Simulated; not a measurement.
# Offsets and T(E) for SrO/LiCl, part 2 of 4

Is the second crystal in SrO/LiCl a barrier for electrons, for holes, or both? The lead is SrO rock salt(001) and the layer set into it LiCl rock salt(001), on a common net of side 3.642 Å (-0.9 % and +0.0 % against typed lattice constants near PBE's). Layer spacings come from each crystal relaxed along the normal on that net, and the joins take the mean spacing. The first steps treat the bulk crystals alone. LDA has lattice constants of its own, so the true strain differs.

LDA DFT, plane waves, PAW files (the session's first sound run).

So far. Step 3 (The bulk crystal and its band edges, strain 0.0001 …): The searched edges give 6.20 eV, as on the mesh.

### 4. Relaxing along the normal, strain -0.0095, crystal SrO rock salt(001)

System of this step: SrO. It takes space group I4/mmm (No. 139, tetragonal). The conventional cell has a = 3.642 Å, b = 3.642 Å, c = 5.235 Å, α = 90.00°, β = 90.00°, γ = 90.00°. Nearest to O lie 6 Sr at 2.58 to 2.62 Å. Sr has 6 O at 2.58 to 2.62 Å nearest. Farther neighbours and most contacts between anions are not listed.

The crystal is held to the common net and relaxed along the normal.

input.yaml

```yaml
crystal:
  lattice:
    - [3.642, 0.0, 0.0]
    - [0.0, 3.642, 0.0]
    - [0.0, 0.0, 5.2346039441]
  atoms:
    - { symbol: O, position: [0.0, 0.0, 0.0] }
    - { symbol: Sr, position: [0.5, 0.5, 0.0] }
    - { symbol: O, position: [0.5, 0.5, 0.5] }
    - { symbol: Sr, position: [0.0, 0.0, 0.5] }
kpoints:
  mp_grid: { grid: [6, 6, 6] }
scf:
  occupations: { method: fixed }
  max_iter: 120
hamiltonian:
  xc: lda
output: {}
relax:
  f_tol: 0.01
  max_steps: 40
  cell: { fix: [a, b, angles] }
```

Started as:

```sh
$ dft run input.yaml --threads 4 --pin off --max-ram 10240MiB --backend cpu --events-out ev --progress --plain --runs-dir out
```

Numbers of over 12 decimals in the logs are rounded to 6 here.

The program printed:

```text
[...]
Crystal: 4 atoms, lattice volume = 69.433 Å³
Basis set: ecut = 420 eV, 1353 PW (Γ)
Bands: 20, of which v1, the nominal top of the filled ones, is band 16 counted from 1 (15 counted from 0)
Symmetry: 32 space group operations
[...]
k-points: 40 of 216
[...]
SCF iter   1: F=—  HF=-8005.607378 eV  |F-HF|=—  |Δ(HF+E_count)|=         —  Δρ=1.62e-2  dr2=1.86e-1  ethr=1.77e-3  ⟨swp⟩=5.3  Hψ=3946  notcnv=0  defer=49
[...]
SCF iter   7: F=-8005.564687 eV  HF=-8005.564687 eV  |F-HF|=2.00e-10  |Δ(HF+E_count)|=   4.70e-8  Δρ=9.80e-7  dr2=2.62e-10  ethr=3.13e-10  ⟨swp⟩=5.0  Hψ=3084  notcnv=0
SCF 1 converged in 7 iterations: F = -8005.564687 eV  dr2 = 2.62e-10
[...]
relax step   1: F+E_penalty+E_count = -8005.56468715 eV  Δ(F+E_penalty+E_count) = +0.000e0 eV  max|allowed force component| = 1.922e-30 eV/Å  Δτ_max = 0.0000 Å  P = -5.946 GPa  Ω = 69.433 Å³  fix = [a, b, alpha, beta, gamma]  reactions: a -5.400, b -5.400 GPa  (7 SCF iters, dr2 threshold 1.00e-7 eV, accepted)
Crystal: 4 atoms, lattice volume = 66.048 Å³
Basis set: ecut = 420 eV, 1289 PW (Γ)
[...]
SCF iter   6: F=-8005.635955 eV  HF=-8005.635955 eV  |F-HF|=2.16e-8  |Δ(HF+E_count)|=   9.53e-9  Δρ=6.01e-6  dr2=2.65e-8  ethr=8.30e-10  ⟨swp⟩=3.0  Hψ=3465  notcnv=0
SCF 2 converged in 6 iterations: F = -8005.635955 eV  dr2 = 2.65e-8
relax step   2: F+E_penalty+E_count = -8005.63595469 eV  Δ(F+E_penalty+E_count) = -7.127e-2 eV  max|allowed force component| = 8.419e-30 eV/Å  Δτ_max = 0.0000 Å  P = -1.247 GPa  Ω = 66.048 Å³  energy of the carried Pulay correction = +1.066e-2 eV  fix = [a, b, alpha, beta, gamma]  reactions: a -3.012, b -3.012 GPa  (6 SCF iters, dr2 threshold 4.00e-7 eV, accepted)
Crystal: 4 atoms, lattice volume = 66.877 Å³
Basis set: ecut = 420 eV, 1297 PW (Γ)
[...]
SCF iter   5: F=-8005.637538 eV  HF=-8005.637538 eV  |F-HF|=2.71e-9  |Δ(HF+E_count)|=   2.14e-7  Δρ=1.07e-5  dr2=3.14e-8  ethr=1.25e-9  ⟨swp⟩=5.0  Hψ=3326  notcnv=0
SCF 3 converged in 5 iterations: F = -8005.637538 eV  dr2 = 3.14e-8
relax step   3: F+E_penalty+E_count = -8005.63753814 eV  Δ(F+E_penalty+E_count) = -1.583e-3 eV  max|allowed force component| = 5.978e-30 eV/Å  Δτ_max = 0.0000 Å  P = -2.620 GPa  Ω = 66.877 Å³  energy of the carried Pulay correction = +8.000e-3 eV  fix = [a, b, alpha, beta, gamma]  reactions: a -3.643, b -3.643 GPa  (5 SCF iters, dr2 threshold 4.00e-7 eV, accepted)
[...]
relax step   4: F+E_penalty+E_count = -8005.63838364 eV  Δ(F+E_penalty+E_count) = -8.455e-4 eV  max|allowed force component| = 4.259e-30 eV/Å  Δτ_max = 0.0000 Å  P = -2.358 GPa  Ω = 66.711 Å³  energy of the carried Pulay correction = +8.530e-3 eV  fix = [a, b, alpha, beta, gamma]  reactions: a -3.520, b -3.520 GPa  (4 SCF iters, dr2 threshold 4.00e-7 eV, accepted)
[...]
relax step   5: F+E_penalty+E_count = -8005.63206857 eV  Δ(F+E_penalty+E_count) = +6.315e-3 eV  max|allowed force component| = 3.069e-30 eV/Å  Δτ_max = 0.0000 Å  P = -2.513 GPa  Ω = 66.711 Å³  fix = [a, b, alpha, beta, gamma]  reactions: a -3.626, b -3.626 GPa  stress off target by 2.86e-1 GPa on what of the cell is left free  SCF on the basis re-selected at this cell (its energy is not comparable with the rows above)  (6 SCF iters)
[...]
relax step   6: F+E_penalty+E_count = -8005.63242256 eV  Δ(F+E_penalty+E_count) = -3.540e-4 eV  max|allowed force component| = 4.164e-29 eV/Å  Δτ_max = 0.0000 Å  P = -2.376 GPa  Ω = 66.626 Å³  energy of the carried Pulay correction = +2.775e-4 eV  fix = [a, b, alpha, beta, gamma]  reactions: a -3.564, b -3.564 GPa  (4 SCF iters, dr2 threshold 2.04e-7 eV, accepted)
[...]
SCF iter   1: F=—  HF=-8005.632167 eV  |F-HF|=—  |Δ(HF+E_count)|=         —  Δρ=1.44e-5  dr2=2.87e-8  ethr=8.95e-7  ⟨swp⟩=3.0  Hψ=6183  notcnv=0  defer=80
eigensolver tolerance schedule: the retry pair's looser diagonalisation over-reported the residual by 9968.44 of it (diagonalisation noise at an unbounded share of the residual, at the tolerance the schedule requests for it); recorded, not acted on — ethr = c·dr2/N_el stays at c = 1.0e-1
[...]
SCF iter   2: F=—  HF=-8005.632169 eV  |F-HF|=—  |Δ(HF+E_count)|=   2.12e-6  Δρ=6.65e-6  dr2=1.38e-8  ethr=8.98e-11  ⟨swp⟩=3.5  Hψ=2067  notcnv=0  defer=73
[...]
SCF iter   5: F=-8005.632169 eV  HF=-8005.632169 eV  |F-HF|=1.82e-12  |Δ(HF+E_count)|=  9.64e-11  Δρ=1.52e-7  dr2=4.43e-12  ethr=1.00e-12  ⟨swp⟩=4.9  Hψ=2954  notcnv=0
SCF 7 converged in 5 iterations: F = -8005.632169 eV  dr2 = 4.43e-12
relax step   7: F+E_penalty+E_count = -8005.63216938 eV  Δ(F+E_penalty+E_count) = +2.532e-4 eV  max|allowed force component| = 4.626e-29 eV/Å  Δτ_max = 0.0000 Å  P = -2.380 GPa  Ω = 66.626 Å³  fix = [a, b, alpha, beta, gamma]  reactions: a -3.565, b -3.565 GPa  stress off target by 1.13e-2 GPa on what of the cell is left free  SCF on the basis re-selected at this cell (its energy is not comparable with the rows above)  (5 SCF iters)
[...]
SCF converged after 5 iterations
Free energy (F): -8005.632169 eV
[...]
Internal energy: -8005.632169 eV  (E = F + TS)
E sigma→0 (E₀):  -8005.632169 eV
Fermi energy:    7.811048 eV
[...]
--- Stress (GPa, compression-positive) ---
       -3.564827      -0.000000      -0.000000
       -0.000000      -3.564827       0.000000
       -0.000000       0.000000      -0.011337
  P = ⅓ Tr σ = -2.3803 GPa (-23.803 kbar)
--- Relaxed structure (5 steps of the walk, 5 accepted, 2 SCFs on fresh bases) ---
[...]
cell:  # Å, volume = 66.6259 Å³
    - [3.642, 0, 0.0]
    - [0, 3.642, 0.0]
    - [0.0, 0.0, 5.023001]
  atoms:
    - { symbol: O, position: [0, 0, 0.0] }
    - { symbol: Sr, position: [0.5, 0.5, 0.0] }
    - { symbol: O, position: [0.5, 0.5, 0.500000] }
    - { symbol: Sr, position: [0, 0, 0.500000] }
```

Wall time 4.8 s (4 threads of Arm Neoverse V1, shared host); peak memory 0.35 GiB.

The steps of the relaxation:

```csv
step,energy less that of the first step (eV),largest force component (eV/Å),pressure (GPa),volume (Å³)
1,0.0000,0.0000,-5.95,69.43
2,-0.0713,0.0000,-1.25,66.05
3,-0.0729,0.0000,-2.62,66.88
4,-0.0737,0.0000,-2.36,66.71
5*,-0.0674,0.0000,-2.51,66.71
6,-0.0677,0.0000,-2.38,66.63
7*,-0.0675,0.0000,-2.38,66.63
```

Relaxation steps marked * repeat the geometry before them on a plane-wave basis chosen anew for their cell, so energy and pressure can jump there.

The run keeps the 32 symmetry operations that it works with, so distortions that break them were not tested.

```csv
"conventional cell, symmetrised",before,after,change
a (Å),3.642,3.642,+0.0 %
b (Å),3.642,3.642,+0.0 %
c (Å),5.235,5.023,-4.0 %
volume (Å³/atom),17.36,16.66,-4.0 %
```

The relaxed structure:

```xyz
4
Lattice="3.6420 0.0000 0.0000 0.0000 3.6420 0.0000 0.0000 0.0000 5.0230" Properties=species:S:1:pos:R:3 pbc="T T T"
O     0.0000    0.0000    0.0000
Sr    1.8210    1.8210    0.0000
O     1.8210    1.8210    2.5115
Sr    0.0000    0.0000    2.5115
```

This step gave:

```
free energy  : -8005.6322 eV
Fermi energy : 7.811 eV
pressure     : -2.380 GPa
```

The cell shrank by 4.0 % in volume.

### 5. The bulk crystal and its band edges, strain -0.0095, crystal SrO rock salt(001)

The band edges of the next crystal.

input.yaml

```yaml
crystal:
  lattice:
    - [3.642, 0.0, 0.0]
    - [0.0, 3.642, 0.0]
    - [0.0, 0.0, 5.0230014214]
  atoms:
    - { symbol: O, position: [0.0, 0.0, 0.0] }
    - { symbol: Sr, position: [0.5, 0.5, 0.0] }
    - { symbol: O, position: [0.5, 0.5, 0.5] }
    - { symbol: Sr, position: [0.0, 0.0, 0.5] }
kpoints:
  mp_grid: { grid: [8, 8, 6] }
  band_path: { path: [VBM, CBM], npoints: 24 }
scf:
  occupations: { method: fixed }
  max_iter: 120
hamiltonian:
  xc: lda
output:
  eigenvalues: true
checkpoint:
  write: SrO.run
  compress: false
  write_wavefunctions: false
```

The program printed:

```text
[...]
Crystal: 4 atoms, lattice volume = 66.626 Å³
Basis set: ecut = 420 eV, 1297 PW (Γ)
Bands: 20, of which v1, the nominal top of the filled ones, is band 16 counted from 1 (15 counted from 0)
Symmetry: 32 space group operations
[...]
k-points: 60 of 384
[...]
SCF iter   1: F=—  HF=-8005.674129 eV  |F-HF|=—  |Δ(HF+E_count)|=         —  Δρ=1.63e-2  dr2=1.78e-1  ethr=1.77e-3  ⟨swp⟩=5.2  Hψ=5937  notcnv=0  defer=85
[...]
SCF iter   7: F=-8005.632206 eV  HF=-8005.632206 eV  |F-HF|=2.04e-9  |Δ(HF+E_count)|=   5.55e-8  Δρ=2.05e-6  dr2=2.30e-9  ethr=3.13e-10  ⟨swp⟩=6.9  Hψ=5331  notcnv=0
SCF 1 converged in 7 iterations: F = -8005.632206 eV  dr2 = 2.30e-9
[...]
SCF converged after 7 iterations
Free energy (F): -8005.632206 eV
[...]
Internal energy: -8005.632206 eV  (E = F + TS)
E sigma→0 (E₀):  -8005.632206 eV
Fermi energy:    7.810967 eV
[...]
--- Band table (eV; the first three rows and the last of 60) ---
  k-point 0: bands = [... 12 lower, 7.6461, 7.7084, 7.7084, 7.8110, 10.8239, 11.6789, 13.8908, 13.8908]
  k-point 1: bands = [... 12 lower, 7.6228, 7.6228, 7.6674, 7.6674, 10.9626, 12.0516, 13.6904, 14.2195]
  k-point 2: bands = [... 12 lower, 7.5763, 7.5763, 7.5911, 7.5911, 11.3720, 12.7758, 12.8598, 14.5061]
  k-point 59: bands = [... 12 lower, 7.2712, 7.2712, 7.2712, 7.2712, 13.8585, 13.8585, 13.8585, 13.8585]
```

It took 2.9 s on 4 threads; peak memory 0.34 GiB.

This step gave:

```
gap on the k-mesh : 3.013 eV
gap on path       : 3.013 eV, by band count; negative where bands overlap
```

Levels at VBM (eV): -0.32, -0.16, -0.16, -0.10, -0.10, 0.00, 3.01, 3.87, 6.08, 6.08.

The searched edges give 3.01 eV, as on the mesh.

### 6. T(E) of the stack, stack SrO 7 / LiCl 2, barrier thickness 4.9 Å

This step: LDA DFT, plane waves, PAW files; ballistic transmission by layer matching, the first crystal as both leads.

System of this step: SrO (7) / LiCl (2). The cell holds 18 atoms: 7 O, 7 Sr, 2 Cl and 2 Li. Cell: a = 3.642 Å, b = 3.642 Å, c = 22.586 Å, α = 85.4°, β = 85.4°, γ = 90.0°. Regions: 0: SrO, 14 atoms (7 O and 7 Sr); 1: LiCl, 4 atoms (2 Cl and 2 Li). The structure's axis is c.

The layer is set into the first crystal, whose middle serves as both leads. T(E) is solved over a window about the lead's gap, at the wavevectors (0, 0).

input.yaml

```yaml
crystal:
  lattice:
    - [3.642, 0.0, 0.0]
    - [0.0, 3.642, 0.0]
    - [1.821, 1.821, 22.4388708861]
  atoms:
    - { symbol: O, position: [0.0, 0.0, 0.0] }
    - { symbol: Sr, position: [0.5, 0.5, 0.0] }
    - { symbol: O, position: [0.4440368296, 0.4440368296, 0.1119263408] }
    - { symbol: Sr, position: [-0.0559631704, -0.0559631704, 0.1119263408] }
    - { symbol: O, position: [-0.1119263408, -0.1119263408, 0.2238526817] }
    - { symbol: Sr, position: [0.3880736592, 0.3880736592, 0.2238526817] }
    - { symbol: O, position: [0.3321104888, 0.3321104888, 0.3357790225] }
    - { symbol: Sr, position: [-0.1678895112, -0.1678895112, 0.3357790225] }
    - { symbol: O, position: [-0.2238526817, -0.2238526817, 0.4477053633] }
    - { symbol: Sr, position: [0.2761473183, 0.2761473183, 0.4477053633] }
    - { symbol: O, position: [0.2201841479, 0.2201841479, 0.5596317042] }
    - { symbol: Sr, position: [-0.2798158521, -0.2798158521, 0.5596317042] }
    - { symbol: O, position: [-0.3357790225, -0.3357790225, 0.671558045] }
    - { symbol: Sr, position: [0.1642209775, 0.1642209775, 0.671558045] }
    - { symbol: Cl, position: [0.1091749405, 0.1091749405, 0.781650119] }
    - { symbol: Li, position: [-0.3908250595, -0.3908250595, 0.781650119] }
    - { symbol: Cl, position: [-0.444953963, -0.444953963, 0.889907926] }
    - { symbol: Li, position: [0.055046037, 0.055046037, 0.889907926] }
kpoints:
  mp_grid: { grid: [8, 8, 1] }
scf:
  occupations: { method: fixed }
  max_iter: 120
hamiltonian:
  xc: lda
output:
  eigenvalues: true
  transmission:
    leads: [[6, 8]]
    kpoints: [[0.0, 0.0]]
    e_range: [-1.5, 5.0]
    de: 0.08
  write_potential: true
  write_density: true
  volumetric_format: npy
```

The program printed:

```text
Warning: crystal.symmetry: narrowed to the stabiliser of the k-point mesh — unitary ops 16 → 4; excluded 12 operations that carry a point of the 8×8×1 mesh (shift [0, 0, 0]) off the mesh (the run samples exactly the mesh kpoints.mp_grid names, as under crystal.symmetry.detect: false, and its converged state has the mesh's symmetry, not the crystal's; ε∞, the Born charges and the force constants of a linear response (`dielectric:` by the response, `phonons.method: dfpt`) are averaged over those of the crystal's operations that the state keeps within a tolerance, where `mesh_tensors`, `unaveraged_element` or `gamma_mean_max_change_ev_ang2` stands beside them; [rest of the remark cut]
[...]
Crystal: 18 atoms, lattice volume = 297.633 Å³
Basis set: ecut = 420 eV, 5783 PW (Γ)
Bands: 84, of which v1, the nominal top of the filled ones, is band 66 counted from 1 (65 counted from 0)
Symmetry: 4 space group operations
k-points: 21 of 64
[...]
SCF iter   1: F=—  HF=-30517.420612 eV  |F-HF|=—  |Δ(HF+E_count)|=         —  Δρ=1.53e-2  dr2=7.52e-1  ethr=1.77e-3  ⟨swp⟩=6.4  Hψ=7194  notcnv=0  defer=320
[...]
SCF iter   9: F=-30517.257297 eV  HF=-30517.257297 eV  |F-HF|=1.28e-9  |Δ(HF+E_count)|=   1.87e-7  Δρ=2.23e-6  dr2=1.11e-8  ethr=7.58e-11  ⟨swp⟩=16.0  Hψ=11211  notcnv=0
SCF 1 converged in 9 iterations: F = -30517.257297 eV  dr2 = 1.11e-8
[...]
transmission: 5 of 42 steps passed
transmission: 13 of 42 steps passed
[...]
transmission: 42 of 42 steps passed
SCF converged after 9 iterations
Free energy (F): -30517.257297 eV
[...]
Internal energy: -30517.257297 eV  (E = F + TS)
E sigma→0 (E₀):  -30517.257297 eV
Fermi energy:    7.044175 eV
[...]
--- Band table (eV; the first three rows and the last of 21) ---
  k-point 0: bands = [... 62 lower, 7.0385, 7.0385, 7.0442, 7.0442, 10.1604, 10.3814, 10.7562, 10.8377, ... 14 higher]
  k-point 1: bands = [... 62 lower, 6.7591, 6.8743, 6.8783, 6.8993, 10.5894, 10.7990, 11.1450, 11.2570, ... 14 higher]
  k-point 2: bands = [... 62 lower, 6.5121, 6.5223, 6.5672, 6.7908, 11.6578, 11.7268, 11.7759, 11.9112, ... 14 higher]
  k-point 20: bands = [... 62 lower, 6.8582, 6.8834, 6.9000, 6.9091, 10.3467, 10.3983, 10.8011, 10.9896, ... 14 higher]
--- Transmission ---
  basis      : 121 plane waves across, 42 finite elements along
  points     : 1, as listed
  energies   : 82 from -1.500000 to 4.980000 eV about the Fermi level, 0.080000 eV apart; the leads are filled to 1.558130 eV, and channels, transmission and decay are at 1.540000 eV
  crystal 0  : O1Sr1, at the sites [6, 8], period 2.5115 Å, over 17.58 Å; its Hamiltonian steps by up to 0.9 meV
    offset         : up to 0.0000 Å between an atom of the period and one for which it stands
    channels       : 0.000000e0 a spin
    conductance    : none, the energies end too early or step too widely for 300 K: set another output.transmission.e_range or a lower de, or, where they end at an eighth of basis.ecutwfc, a higher one
    slowest decay  : 0.2593 /Å at (0.0000, 0.0000)
  junction   : crystal 0 to crystal 0, 8.57 to 28.49 Å
    transmission   : 0.000000e0 a spin
[...]
```

The job ended after 15 s (4 threads; peak memory 1 GiB).

This step gave:

| Item | Value |
| --- | --- |
| free energy | -30517.2573 eV |
| Fermi energy | 7.044 eV |
| gap on the k-mesh | 3.116 eV |
| potential step in the lower lead | 0.9 meV |
| slowest decay in the lead, at its filling level | 0.2593 Å⁻¹ |

One spin. The transmission, mean over the listed wavevectors by energy, zero at the highest filled level on the SCF mesh:

```csv
energy (eV),"transmission, mean over the listed wavevectors"
-1.50,0
-1.34,0.00588
-1.18,0.0139
-0.94,0.0243
-0.78,0.0296
-0.62,0.0330
-0.46,0.0335
-0.30,0.0290
-0.06,0.0117
0.02,1.2e-4
0.10,0
0.26,0
0.42,0
0.58,0
0.74,0
0.98,0
1.14,0
1.30,0
1.46,0
1.62,0
1.86,0
2.02,0
2.18,0
2.34,0
2.50,0
2.74,0
2.90,0
3.06,1.3e-4
3.22,0.00137
3.38,0.00331
3.54,0.00602
3.78,0.0117
3.94,0.574
4.10,0.991
4.18,1.03
4.26,1.01
4.42,0.820
4.66,0.401
4.82,0.222
4.98,0.144
```

Lower lead, k parallel (0, 0); values up to 1.5 1/Å, a degenerate pair printed once or twice; energies at which all values exceed this have no row. Table of Im kz of the slowest decaying states by energy, zero at the highest filled level on the SCF mesh:

```csv
energy (eV),decay 1 (Å⁻¹),decay 2 (Å⁻¹),decay 3 (Å⁻¹),decay 4 (Å⁻¹)
-1.500,0.0846,0.820,1.15,1.42
-1.020,0.708,1.09,1.37,-
-0.460,0.462,0.462,1.02,1.31
0.020,0.201,0.276,0.276,0.439
0.500,0.177,0.298,0.490,0.681
0.980,0.229,0.357,0.550,0.782
1.460,0.256,0.398,0.572,0.690
2.020,0.268,0.432,0.557,0.574
2.500,0.262,0.406,0.453,0.564
2.980,0.132,0.239,0.469,0.544
3.460,0.185,0.480,0.516,0.772
4.020,0.472,0.488,0.680,0.952
4.500,0.424,0.491,0.607,0.954
```

Lower lead, k parallel (0, 0). Table of Re kz of states that move upwards by energy, zero at the highest filled level on the SCF mesh:

```csv
energy (eV),channel 1 (Å⁻¹),channel 2 (Å⁻¹),channel 3 (Å⁻¹),channel 4 = channel 5 (Å⁻¹)
-1.5000,-,-,-,-
-1.2600,-0.455,0.782,-,-
-1.0200,-0.369,0.881,-,-
-0.7800,-0.300,0.967,-,-
-0.4600,-0.215,1.10,-,-
-0.2200,-0.500,-0.500,-0.144,0.800
0.0200,-0.00738,-,-,-
0.2600,-,-,-,-
0.5000,-,-,-,-
0.7400,-,-,-,-
0.9800,-,-,-,-
1.2200,-,-,-,-
1.4600,-,-,-,-
1.7800,-,-,-,-
2.0200,-,-,-,-
2.2600,-,-,-,-
2.5000,-,-,-,-
2.7400,-,-,-,-
2.9800,-,-,-,-
3.2200,-1.01,-,-,-
3.4600,-0.885,-,-,-
3.7800,-0.763,-,-,-
4.0200,-0.688,0.116,-,-
4.2600,-0.620,0.207,-,-
4.5000,-0.556,0.281,-,-
4.7400,-0.497,0.350,-,-
```

At the listed wavevectors the lead's channels close after +0.02 eV and open again at +3.06 eV (grid energies). At +3.26 eV, 0.2 eV over the upper of these grid energies, the mean transmission is 0.0018, and at -0.18 eV it is 0.023. In the worse lead the potential repeats within 0.9 meV, which the program lets pass.

[end of part 2 of 4]

[Logs are printed without paths, hosts, clocks, repeated set-up lines and the standing remarks that a program may print on its own settings, such as how far it seeks lower states.]

[Hosts, paths, dates, database ids (printed as entryN), source tags and the programs' standing remarks are cut or masked in the printed files.]
